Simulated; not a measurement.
# H-terminated Si(111) with 1 oxygen atom in back bonds of a 2×2 cell: bands and core levels, part 2 of 4

What would XPS and angle-resolved spectra of H-terminated Si(111) with 1 oxygen atom in back bonds of a 2×2 cell look like?

DFT, PBE, plane-wave PAW, scalar-relativistic; PAW set soft_1.

So far, gap on the k-mesh (eV): step 2 (relaxing the atoms) 1.12.

### Step 3. Bands by layer

The main run: bands along the zone's path, each state's share in the top and middle regions, the DOS and the planar potential. The cell holds 4 small cells, so the bands are unfolded.

input.yaml reads:

```yaml
crystal:
  lattice:
    - [7.6791796437, 0.0, 0.0]
    - [3.8395898218, 6.6503646517, 0.0]
    - [0.0, 0.0, 24.1837769138]
  atoms:
    - { symbol: H, position: [0.0800660869, -0.1601321737, 0.7090408844] }
    - { symbol: H, position: [0.4989649552, 0.0020700896, 0.7043079909] }
    - { symbol: H, position: [-0.0039046807, 0.5246846414, 0.703867776] }
    - { symbol: H, position: [0.4792200393, 0.5246846414, 0.703867776] }
    - { symbol: O, position: [0.9082381953, 0.1835236095, 0.6646067182] }
    - { symbol: Si, position: [0.0301777458, -0.0603554916, 0.6534577348] }
    - { symbol: Si, position: [0.4958327791, 0.0083344418, 0.6422122417] }
    - { symbol: Si, position: [-0.0037594824, 0.5184498734, 0.6417724367] }
    - { symbol: Si, position: [0.485309609, 0.5184498734, 0.6417724367] }
    - { symbol: Si, position: [0.8181389082, 0.3637221835, 0.6162337799] }
    - { symbol: Si, position: [0.3291029164, 0.3417941672, 0.6101390573] }
    - { symbol: Si, position: [0.8262204654, 0.8434275488, 0.607749216] }
    - { symbol: Si, position: [0.3303519858, 0.8434275488, 0.607749216] }
    - { symbol: Si, position: [0.8373994853, 0.3252010294, 0.5168267991] }
    - { symbol: Si, position: [0.332691267, 0.3346174659, 0.5126684765] }
    - { symbol: Si, position: [0.8319898674, 0.833929207, 0.5111468338] }
    - { symbol: Si, position: [0.3340809257, 0.833929207, 0.5111468338] }
    - { symbol: Si, position: [0.1660649085, 0.1677389128, 0.4797603539] }
    - { symbol: Si, position: [0.6661961786, 0.1677389128, 0.4797603539] }
    - { symbol: Si, position: [0.1664157847, 0.6671684305, 0.4794888339] }
    - { symbol: Si, position: [0.6701424349, 0.6597151303, 0.4805132281] }
    - { symbol: Si, position: [0.1666666665, 0.166666667, 0.382229501] }
    - { symbol: Si, position: [0.6666666665, 0.166666667, 0.382229501] }
    - { symbol: Si, position: [0.1666666665, 0.666666667, 0.382229501] }
    - { symbol: Si, position: [0.6666666665, 0.666666667, 0.382229501] }
    - { symbol: Si, position: [0.0, 0.0, 0.349821288] }
    - { symbol: Si, position: [0.5, 0.0, 0.349821288] }
    - { symbol: Si, position: [0.0, 0.5, 0.349821288] }
    - { symbol: Si, position: [0.5, 0.5, 0.349821288] }
    - { symbol: H, position: [0.0, 0.0, 0.289450239] }
    - { symbol: H, position: [0.5, 0.0, 0.289450239] }
    - { symbol: H, position: [0.0, 0.5, 0.289450239] }
    - { symbol: H, position: [0.5, 0.5, 0.289450239] }
kpoints:
  mp_grid: { grid: [3, 3, 1] }
scf:
  occupations: { method: fermi_dirac, width: 0.02 }
  n_extra_bands: 35
hamiltonian:
  xc: pbe
  pseudopotentials: { kind: paw, paw: { folder: soft_1 } }
output:
  forces: true
  write_potential: true
  volumetric_format: []
  dos:
    projected:
      site_lists:
        adsorbate: [0, 4, 1, 2, 3]
        layer_1: [5, 6, 7, 8]
        layer_2: [9, 10, 11, 12]
        layer_3: [13, 14, 15, 16]
        middle: [17, 18, 19, 20]
        other_layers: [21, 22, 23, 24, 25, 26, 27, 28, 29, 30, 31, 32]
    de: 0.05
    e_range: [-30, 12]
    method: { smearing: { sigma: 0.12, scheme: gaussian } }
  eigenstates:
    kpoints:
      - [0.33333333, -0.33333333, 0.0]
      - [0.25, -0.375, 0.0]
      - [0.16666667, -0.41666667, 0.0]
      - [0.08333333, -0.45833333, 0.0]
      - [0.0, 0.5, 0.0]
      - [-0.08333333, 0.45833333, 0.0]
      # [... 29 more points ...]
      - [0.25, 0.5, 0.0]
      - [0.29166667, -0.41666667, 0.0]
    e_range: [-8.0, 6.0]
    unfold:
      supercell_matrix: [[2, 0, 0], [0, 2, 0], [0, 0, 1]]
      layers:
        axis: 3
        edges: [0.12405, 0.425426, 0.425526, 0.575805, 0.575905, 0.874438]
efield:
  axis: 3
  dipole_correction: true
```

Started as:

```sh
$ dft run input.yaml --threads 4 --pin off --max-ram 11264MiB --backend cpu --events-out ev --progress --plain --runs-dir out
```

Numbers of over 12 decimals in the logs are rounded to 6 here.

Log:

```text
[...]
Crystal: 33 atoms, lattice volume = 1235.050 Å³
Basis set: ecut = 420 eV, 24063 PW (Γ), exchange–correlation on 108×108×324 points (8 copies of the dense FFT grid, shifted against one another)
Bands: 90, of which v1, the nominal top of the filled ones, is band 55 counted from 1 (54 counted from 0)
Symmetry: 2 space group operations
[...]
k-points: 4 of 9 (time reversal used)
[...]
SCF iter   1: F=—  HF=-15959.598598 eV  |F-HF|=—  |Δ(HF+E_count)|=         —  Δρ=4.44e-2  dr2=2.24e1  ethr=3.10e-3  p=0.000 e·Å  D=2.06e-7 V/Å  ΔV_dip=-0.00 eV  dr2_dipole=4.94e-2  V_vac-E_F(+/−)=6.37/6.37 eV  ⟨swp⟩=9.0  Hψ=2265  notcnv=0  defer=63
[...]
SCF iter  11: F=-15953.259125 eV  HF=-15953.259125 eV  |F-HF|=3.79e-9  |Δ(HF+E_count)|=   1.56e-7  Δρ=8.72e-7  dr2=1.55e-8  ethr=9.09e-11  p=-0.080 e·Å  D=-1.18e-2 V/Å  ΔV_dip=0.28 eV  dr2_dipole=4.42e-14  V_vac-E_F(+/−)=4.45/4.17 eV  ⟨swp⟩=27.8  Hψ=4192  notcnv=0
SCF 1 converged in 11 iterations: F = -15953.259125 eV  dr2 = 1.55e-8
[...]
NSCF: frozen V_eff on 37 k-points
efield: sawtooth ramp at fractional position 0.9492 (kept from the solve that this one continues, or follows in the run), width 0.1000; the density the first Hamiltonian is built on has a dipole p = -0.080 e·Å; the dipole correction subtracts the counter field D = -1.18e-2 V/Å, which shifts the + side's vacuum level by +0.28 eV against the − side's; the planar-averaged density in the ramp window peaks in size at 1.5e-6 e/Å³
[...]
SCF converged after 11 iterations
Free energy (F): -15953.259125 eV
[...]
Internal energy: -15953.259125 eV  (E = F + TS)
E sigma→0 (E₀):  -15953.259125 eV
Fermi energy:    0.111731 eV
Dipole field:    D = -0.011756 V/Å  (p = -0.080242 e·Å, saw-weighted, corrected)
Work function:   Φ+ = 4.4521 eV   Φ− = 4.1677 eV
[...]
--- Forces (eV/Å), atoms counted from 1 ---
  atom   1  H      0.00000000    -0.00691256     0.00272970
  atom   2  H     -0.00000000     0.00039622    -0.00054935
  atom   3  H     -0.00144191    -0.00063482    -0.00177582
  atom   4  H      0.00144191    -0.00063482    -0.00177582
  atom   5  O     -0.00000000     0.01891941     0.00032144
  atom   6  Si     0.00000000    -0.00901307    -0.00173087
  atom   7  Si    -0.00000000     0.00084444     0.00215888
  atom   8  Si    -0.00110413    -0.00156229     0.00297663
  atom   9  Si     0.00110413    -0.00156229     0.00297663
  atom  10  Si    -0.00000000     0.00276011     0.00102044
  atom  11  Si     0.00000000    -0.00012045    -0.00443619
  atom  12  Si    -0.00099711    -0.00240599    -0.00104619
  atom  13  Si     0.00099711    -0.00240599    -0.00104619
  atom  14  Si    -0.00000000     0.00210173     0.00109058
  atom  15  Si     0.00000000    -0.00126592     0.00020559
  atom  16  Si     0.00220898     0.00039411     0.00148193
  atom  17  Si    -0.00220898     0.00039411     0.00148193
  atom  18  Si     0.00240396     0.00112981    -0.00260642
  atom  19  Si    -0.00240396     0.00112981    -0.00260642
  atom  20  Si     0.00000000    -0.00120129    -0.00004817
  atom  21  Si    -0.00000000     0.00047632    -0.00220948
  atom  22  Si    -0.04159922     0.07411356    -0.08940358
  atom  23  Si     0.04159922     0.07411356    -0.08940358
  atom  24  Si     0.00000000    -0.00360609    -0.14785879
  atom  25  Si     0.00000000    -0.14797173     0.02859942
  atom  26  Si     0.00000000    -0.00644427     0.84714984
  atom  27  Si    -0.00000000     0.02930311     0.93079818
  atom  28  Si    -0.00563813    -0.00678802     0.80719833
  atom  29  Si     0.00563813    -0.00678802     0.80719833
  atom  30  H     -0.00000000     0.00155256    -0.77292460
  atom  31  H      0.00000000    -0.02192330    -0.76310557
  atom  32  H      0.00625019     0.00680660    -0.77744547
  atom  33  H     -0.00625019     0.00680660    -0.77744547
  max |Σ_I F_I| component: 3.01e-5 eV/Å
--- Band table (eV) ---
  k-point 0: bands = [... 51 lower, -1.0722, -0.9021, -0.5199, -0.4476, 0.6686, 0.7730, 0.8122, 1.1575, ... 31 higher]
  k-point 1: bands = [... 51 lower, -1.5804, -1.4792, -0.9922, -0.5056, 0.8623, 1.1831, 1.6049, 1.6220, ... 31 higher]
  k-point 2: bands = [... 51 lower, -1.6406, -1.4927, -1.2573, -0.8978, 0.9334, 1.4647, 1.5678, 1.6982, ... 31 higher]
  k-point 3: bands = [... 51 lower, -1.6952, -1.6583, -1.5870, -1.1636, 1.5667, 2.0351, 2.1031, 2.2078, ... 31 higher]
```

Run time: 77 s. Hardware: 4 threads of AMD EPYC 9B45 (Zen 5), shared host; peak memory 4.4 GiB; 4.9 min of CPU time.

In the SCF lines HF is the Harris–Foulkes energy and dr2 the Hartree energy of the density residual, in eV; the loop may stop once dr2 is under the threshold and the program's other checks hold. Hψ counts applications of the Hamiltonian.

Numbers from this step:

| Quantity | Value |
| --- | --- |
| Fermi energy | 0.1117 eV |
| zero of energy | valence-band maximum |
| share of occupied states in no projected shell | 0.0125 of the occupied states in the window |

A(k,E), total over k along the path and E. Zero: valence-band maximum.

Ten even steps from '_' (0.11 eV⁻¹) to '@' (5.33 eV⁻¹), each cell a mean:
```
==----++++++++++**%%++==----==**%%++====--::::::....::======
::::--==**%%%%##++++##**++++##%%##++----==----------====::::
__....::::--==++****##@@@@@@%%**====--::::::------====::..__
::::::....::--==++************++--::::::........::--++----::
==========----------============----------::::::----::::--==
..........__________..::----....::::::::--========--::......
________________________..__________..::::::----::..________
____________________________________________________________
______________________..::::..______________________________
__________________..--++****==::::..________________________
____________..::--==**########++------::........____________
____....::::--==++++**==----++**++======----------::..______
::::::::::--========::..____::----------==========----::::::
--------==++==--==::..________::------------------==--------
----======--::--::..............::--::::::::::----======----
========--==--::::..............::::::--::::::::::--========
--------::::::..__________________..::::::::::::::::::------
::::....::::::........______..........::::..............::::
........::::........................::::::......________....
......::::..............................::::..__............
----::......::..........................::::::::::----------
............__________......__________....::::::::..........
```
Columns: k along the path (Å⁻¹) from 0 to 2.58; rows upwards: E (eV) from -7.14 to 4.91.

A(k,E), top over k along the path and E. Zero: valence-band maximum.

Values in eV⁻¹, 12 rows by 16 columns, each cell a mean:
```
0.75 0.77 0.93 0.98 1.04 1.27 0.93 1.00 1.32 0.95 0.76 0.63 0.54 0.46 0.71 0.76
0.29 0.38 0.49 0.75 0.89 1.00 1.22 1.22 0.91 0.65 0.49 0.52 0.58 0.72 0.56 0.30
0.54 0.48 0.47 0.48 0.52 0.60 0.60 0.60 0.50 0.48 0.56 0.51 0.45 0.48 0.44 0.54
0.11 0.14 0.13 0.10 0.09 0.16 0.31 0.25 0.17 0.21 0.26 0.34 0.40 0.26 0.15 0.10
0.05 0.09 0.09 0.05 0.06 0.10 0.23 0.18 0.09 0.07 0.07 0.07 0.08 0.06 0.05 0.04
0.16 0.13 0.17 0.26 0.36 0.72 1.08 0.98 0.62 0.37 0.31 0.26 0.23 0.19 0.17 0.16
0.30 0.32 0.40 0.58 0.82 0.91 0.56 0.68 0.86 0.77 0.62 0.60 0.62 0.53 0.36 0.31
0.62 0.65 0.69 0.69 0.73 0.37 0.26 0.28 0.51 0.62 0.63 0.62 0.58 0.65 0.68 0.62
0.72 0.73 0.71 0.67 0.42 0.33 0.33 0.33 0.35 0.52 0.54 0.54 0.58 0.60 0.67 0.72
0.59 0.57 0.57 0.49 0.42 0.37 0.34 0.36 0.38 0.43 0.56 0.55 0.50 0.54 0.57 0.59
0.44 0.45 0.48 0.47 0.44 0.43 0.44 0.43 0.43 0.47 0.46 0.40 0.37 0.35 0.38 0.44
0.42 0.33 0.28 0.27 0.27 0.28 0.30 0.30 0.28 0.27 0.31 0.39 0.40 0.39 0.39 0.42
```
Columns: k along the path (Å⁻¹) from 0 to 2.58; rows upwards: E (eV) from -7.14 to 4.91.

A(k,E), middle over k along the path and E. Zero: valence-band maximum.

Values in eV⁻¹, 12 rows by 16 columns, each cell a mean:
```
0.43 0.66 1.20 1.28 0.94 0.88 0.44 0.58 1.15 0.72 0.63 0.60 0.55 0.36 0.57 0.48
0.29 0.41 0.56 0.85 1.11 1.32 1.61 1.55 1.04 0.74 0.54 0.49 0.54 0.80 0.81 0.29
0.85 0.76 0.72 0.70 0.74 0.91 0.96 0.96 0.78 0.58 0.68 0.62 0.51 0.72 0.66 0.85
0.12 0.12 0.10 0.09 0.09 0.13 0.29 0.21 0.17 0.40 0.53 0.68 0.80 0.51 0.19 0.13
0.04 0.05 0.05 0.05 0.08 0.18 0.48 0.35 0.14 0.09 0.10 0.12 0.13 0.07 0.05 0.04
0.07 0.07 0.11 0.21 0.52 0.99 1.28 1.20 0.75 0.49 0.34 0.23 0.19 0.11 0.08 0.07
0.38 0.42 0.48 0.77 0.92 0.95 0.51 0.71 1.01 0.86 0.82 0.77 0.73 0.65 0.45 0.38
0.76 0.78 0.94 0.78 0.66 0.26 0.12 0.14 0.43 0.59 0.64 0.78 0.85 0.88 0.80 0.76
0.49 0.60 0.49 0.49 0.43 0.26 0.24 0.25 0.31 0.48 0.29 0.26 0.27 0.39 0.61 0.49
0.45 0.29 0.39 0.42 0.15 0.11 0.10 0.10 0.12 0.27 0.45 0.20 0.14 0.15 0.24 0.44
0.26 0.42 0.37 0.19 0.16 0.14 0.14 0.14 0.15 0.18 0.30 0.40 0.19 0.18 0.22 0.25
0.51 0.38 0.32 0.26 0.23 0.25 0.25 0.25 0.24 0.24 0.29 0.41 0.61 0.61 0.57 0.52
```
Columns: k along the path (Å⁻¹) from 0 to 2.58; rows upwards: E (eV) from -7.14 to 4.91.

A(k,E), bottom over k along the path and E. Zero: valence-band maximum.

Values in eV⁻¹, 12 rows by 16 columns, each cell a mean:
```
0.77 0.88 1.32 1.38 1.18 1.27 0.84 1.00 1.61 1.05 0.80 0.59 0.51 0.43 0.87 0.80
0.31 0.39 0.49 0.85 1.24 1.45 1.78 1.66 0.96 0.61 0.47 0.49 0.55 0.80 0.75 0.31
0.58 0.51 0.49 0.48 0.53 0.76 0.87 0.87 0.74 0.63 0.66 0.63 0.56 0.68 0.45 0.59
0.08 0.08 0.07 0.07 0.08 0.11 0.24 0.17 0.13 0.28 0.41 0.55 0.63 0.35 0.13 0.08
0.03 0.04 0.04 0.05 0.08 0.19 0.52 0.37 0.15 0.09 0.08 0.10 0.09 0.06 0.04 0.03
0.05 0.05 0.08 0.18 0.52 1.05 1.26 1.25 0.81 0.50 0.30 0.18 0.14 0.08 0.05 0.05
0.20 0.26 0.36 0.70 0.87 0.80 0.36 0.51 0.88 0.73 0.79 0.78 0.75 0.53 0.27 0.20
0.54 0.61 0.93 0.76 0.68 0.20 0.11 0.12 0.40 0.62 0.43 0.48 0.53 0.74 0.69 0.55
1.18 1.13 0.81 0.66 0.32 0.25 0.24 0.25 0.26 0.50 0.68 0.66 0.68 0.75 1.05 1.18
0.32 0.25 0.25 0.26 0.19 0.17 0.15 0.16 0.17 0.22 0.29 0.24 0.22 0.21 0.24 0.31
0.13 0.25 0.38 0.37 0.35 0.34 0.34 0.34 0.34 0.37 0.38 0.29 0.13 0.12 0.13 0.12
0.39 0.37 0.36 0.29 0.26 0.26 0.26 0.27 0.26 0.26 0.34 0.45 0.50 0.48 0.43 0.39
```
Columns: k along the path (Å⁻¹) from 0 to 2.58; rows upwards: E (eV) from -7.14 to 4.91.

Peaks of A(k,E) at the labelled points: for each region the eleven nearest the zero at most, each over 6 % of that point's highest, less those above the energy where the solved bands run out; weight and spread sum the levels within three half widths or 0.3 eV, so near peaks share levels. Peaks of the spectral function, the first 40 of 118 rows:

| point | weight on | E (eV) | A (1/eV) | weight near the peak | rms spread of levels (eV) |
| --- | --- | --- | --- | --- | --- |
| K | total | -6.52 | 2.068 | 1.813 | 0.177 |
| K | total | -5.3 | 0.816 | 0.79 | 0.293 |
| K | total | -4.32 | 2.189 | 2.617 | 0.324 |
| K | total | -3.86 | 2.905 | 3.502 | 0.336 |
| K | total | -2.86 | 1.982 | 2.325 | 0.378 |
| K | total | -2.22 | 2.409 | 2.322 | 0.283 |
| K | total | -0.74 | 0.381 | 0.273 | 0.25 |
| K | total | 2.54 | 3.385 | 3.067 | 0.255 |
| K | total | 4.72 | 2.757 | 2.8 | 0.206 |
| K | top | -5.3 | 0.576 | 0.703 | 0.292 |
| K | top | -4.74 | 0.818 | 0.798 | 0.337 |
| K | top | -4.34 | 0.547 | 0.727 | 0.319 |
| K | top | -3.6 | 0.934 | 0.93 | 0.304 |
| K | top | -2.84 | 0.804 | 0.702 | 0.282 |
| K | top | -2.16 | 0.591 | 0.513 | 0.313 |
| K | top | -1.24 | 0.262 | 0.263 | 0.325 |
| K | top | -0.72 | 0.241 | 0.215 | 0.249 |
| K | top | 2.56 | 0.876 | 0.831 | 0.281 |
| K | top | 4.62 | 1.044 | 1.105 | 0.227 |
| K | top | 4.72 | 1.046 | 1.084 | 0.216 |
| K | middle | -6.52 | 0.912 | 0.798 | 0.175 |
| K | middle | -4.34 | 0.999 | 0.741 | 0.201 |
| K | middle | -3.36 | 0.443 | 0.569 | 0.364 |
| K | middle | -2.8 | 0.665 | 0.865 | 0.365 |
| K | middle | -2.2 | 1.175 | 0.918 | 0.179 |
| K | middle | 2.54 | 1.485 | 1.301 | 0.242 |
| K | middle | 4.74 | 0.613 | 0.59 | 0.198 |
| K | bottom | -6.54 | 0.811 | 0.521 | 0.077 |
| K | bottom | -3.86 | 1.772 | 1.703 | 0.276 |
| K | bottom | -2.26 | 0.683 | 0.555 | 0.241 |
| K | bottom | 2.56 | 1.024 | 0.934 | 0.241 |
| K | bottom | 4.74 | 1.099 | 1.125 | 0.2 |
| Γ | total | -6.6 | 1.408 | 0.929 | 0.1 |
| Γ | total | -5.88 | 1.03 | 1.189 | 0.278 |
| Γ | total | -5.32 | 1.31 | 1.189 | 0.278 |
| Γ | total | -4.62 | 0.711 | 0.373 | 0.126 |
| Γ | total | -3.42 | 1.515 | 1.085 | 0.242 |
| Γ | total | -0.78 | 4.16 | 4.526 | 0.262 |
| Γ | total | -0.06 | 3.756 | 3.841 | 0.259 |
| Γ | total | 2.04 | 2.386 | 2.707 | 0.302 |

The DOS has structure finer than the step of the table below, so its rows give means over 1 eV, whole bins alone (the curve runs from -21.9 to 4.68 eV). Peaks (eV: height): total -2.7: 23.9, 2.8: 20.8, 3.6: 23.8, 4.3: 34.6; Si 3p -2.7: 19.7, -1.6: 17.4, -1.2: 17.2, 4.3: 17.8; Si 3s -9.6: 8.62, -9.3: 8.48, -8.7: 6.23, -6.5: 7.57; H 1s -6.5: 1.69, -5.4: 1.83, -3.9: 3.54, -2.7: 2.34; O 2p -9.9: 0.779, -5.3: 1.66, -4.6: 3.23, -2.6: 0.689.

Table of DOS by E, zero at the valence-band maximum; means over each step; values in states/eV/cell:

| E (eV) | total | Si 3p | Si 3s | H 1s | O 2p | O 2s |
| --- | --- | --- | --- | --- | --- | --- |
| -21 | 6.0e-5 | 0 | 0 | 0 | 0 | 4.4e-5 |
| -20 | 2.00 | 0.297 | 0.206 | 0.00209 | 0.0277 | 1.45 |
| -19 | 0 | 0 | 0 | 0 | 0 | 0 |
| -18 | 0 | 0 | 0 | 0 | 0 | 0 |
| -17 | 0 | 0 | 0 | 0 | 0 | 0 |
| -16 | 0 | 0 | 0 | 0 | 0 | 0 |
| -15 | 0 | 0 | 0 | 0 | 0 | 0 |
| -14 | 0 | 0 | 0 | 0 | 0 | 0 |
| -13 | 0 | 0 | 0 | 0 | 0 | 0 |
| -12 | 0.0866 | 0.00461 | 0.0790 | 0.00189 | 5.7e-5 | 1.4e-4 |
| -11 | 3.68 | 0.603 | 2.86 | 0.112 | 0.0634 | 0.00463 |
| -10 | 7.35 | 1.62 | 5.09 | 0.271 | 0.292 | 0.0103 |
| -9 | 8.91 | 2.32 | 5.90 | 0.371 | 0.235 | 0.0174 |
| -8 | 6.01 | 1.70 | 3.46 | 0.491 | 0.277 | 0.0307 |
| -7 | 6.92 | 2.84 | 3.19 | 0.587 | 0.208 | 0.0152 |
| -6 | 9.21 | 4.32 | 3.45 | 0.843 | 0.446 | 0.0343 |
| -5 | 7.89 | 3.45 | 1.49 | 1.06 | 1.73 | 0.0389 |
| -4 | 12.6 | 8.70 | 1.08 | 1.97 | 0.637 | 0.00817 |
| -3 | 15.8 | 12.8 | 0.850 | 1.50 | 0.392 | 0.0103 |
| -2 | 17.2 | 15.4 | 0.667 | 0.609 | 0.363 | 0.0112 |
| -1 | 10.5 | 9.33 | 0.242 | 0.421 | 0.337 | 0.0116 |
| 0 | 1.83 | 1.71 | 0.00750 | 0.00157 | 0.0599 | 0.00126 |
| 1 | 1.96 | 1.13 | 0.498 | 0.0405 | 0.00713 | 0.00353 |
| 2 | 10.3 | 5.72 | 2.50 | 0.356 | 0.0772 | 0.0464 |
| 3 | 18.0 | 10.2 | 3.15 | 0.917 | 0.0791 | 0.0442 |
| 4 | 24.4 | 13.6 | 2.66 | 1.11 | 0.0712 | 0.0318 |

This run's widths, added to any smearing of the DOS itself: Gaussian 0.6 eV, Lorentzian 0.1 eV plus 0.05 an eV of depth. Table of intensity by binding energy, zero at the valence-band maximum; values in % of the maximum within 13 eV:

| binding energy (eV) | 21.2 eV | 150 eV | 1253.6 eV | 1486.7 eV | 9251.7 eV |
| --- | --- | --- | --- | --- | --- |
| -1 | 1.10 | 1.66 | 1.36 | 1.26 | 0.754 |
| 0 | 7.53 | 14.3 | 8.45 | 7.42 | 2.30 |
| 1 | 35.6 | 61.0 | 39.0 | 34.4 | 11.3 |
| 2 | 47.6 | 82.4 | 60.3 | 53.8 | 20.6 |
| 3 | 61.5 | 75.4 | 55.4 | 50.0 | 22.3 |
| 4 | 71.7 | 71.5 | 48.8 | 45.0 | 25.6 |
| 5 | 89.0 | 89.4 | 48.5 | 45.6 | 32.8 |
| 6 | 44.5 | 58.3 | 71.3 | 69.6 | 61.6 |
| 7 | 28.2 | 41.5 | 65.4 | 64.5 | 59.9 |
| 8 | 26.6 | 42.8 | 72.5 | 71.9 | 68.3 |
| 9 | 23.9 | 46.2 | 96.1 | 96.1 | 95.7 |
| 10 | 22.3 | 43.0 | 85.7 | 85.5 | 84.6 |
| 11 | 8.60 | 20.5 | 46.8 | 46.8 | 46.8 |
| 12 | - | 5.02 | 11.1 | 11.1 | 11.1 |
| 13 | - | 2.19 | 3.96 | 3.93 | 3.73 |
| 14 | - | 1.56 | 2.42 | 2.38 | 2.13 |
| 15 | - | 1.43 | 1.89 | 1.84 | 1.52 |
| 16 | - | 1.62 | 1.83 | 1.75 | 1.29 |
| 17 | - | 2.30 | 2.26 | 2.13 | 1.35 |
| 18 | - | 4.40 | 3.92 | 3.63 | 2.00 |
| 19 | - | 14.0 | 11.8 | 10.8 | 5.41 |
| 20 | - | 49.6 | 41.1 | 37.8 | 18.3 |
| 21 | - | 17.8 | 14.8 | 13.6 | 6.70 |

(Continued in part 3 of 4.)

[Logs are printed without paths, hosts, clocks, repeated set-up lines and the standing remarks that a program may print on its own settings, such as how far it seeks lower states.]

[Hosts, paths, dates, database ids (printed as entryN), source tags and the programs' standing remarks are cut or masked in the printed files.]

[Maps of the electrostatic potential energy from the program leave out the sawtooth potential of an applied field or a dipole correction, so their vacuum need not be flat; work functions include it.]
